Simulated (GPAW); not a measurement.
# Calculated records

**A Pb chain with a Cu atom bridging one bond: relaxation, then transmission at several levels**

The cell holds 13 atoms: 12 Pb and 1 Cu. Cell: a = 9.000 Å, b = 9.000 Å, c = 35.000 Å, α = 90.0°, β = 90.0°, γ = 90.0°. Regions: left lead, 6 atoms (6 Pb); channel, 1 atom (1 Cu); right lead, 6 atoms (6 Pb). Vacuum lies along a and b. The structure is stacked along c, and the current runs across the ab planes.

- method: GPAW LCAO, PAW setups; Landauer transmission from Green's functions with principal layers (ASE), zero bias (and 2 further levels or steps)
- program: GPAW 26.7.0
- settings of one run: DZP basis, PBE, grid spacing 0.2 Å, smearing width 0.1 eV, energies (-2, 2, 0.025) eV, broadening 0.0001 eV, 1×1×2 SCF mesh, 13 k-points along the leads, period 8.7 Å, temperature 300 K, bias (0.1, 0.2, 0.5, 1, 1.5, 2) V
- cost: 7 runs, 11 min in all on 1 thread of Intel Xeon 6975P-C (Granite Rapids), shared host (the runs of this entry)
- notes: The leads kept an estimated spacing and the cell its length, so the junction may be under some tension or compression. The geometry comes from the orbital basis, which tends to overbind, and kept the symmetry of the start, so a structure of lower symmetry may lie lower. The run had no spin polarisation, so a magnetic state, which chains and small molecules with open shells often have, wasn’t tested. Spin-orbit coupling is left out, which matters for the heavy atoms here. The currents use the zero-bias T(E) throughout, which holds only while the bias is small against the distance to the nearest feature.
- conductance: 2.59 G₀
- transmission at the Fermi level, mean of the spins: 2.59
- thermopower: about 0 (under 1.5 μV/K)

In the dzp basis the junction conducts 2.59 G₀ at 300 K, with T = 2.59 a spin at the Fermi level; the sz basis reaches that conductance within 10 %. Relaxation moved atoms by up to 0.087 Å and took the conductance from 2.72 to 2.59 G₀, as a ratio about as much as the step from dzp to the minimal basis.

[Hosts, paths, dates, database ids (printed as entryN), source tags and the programs' standing remarks are cut or masked in the printed files.]
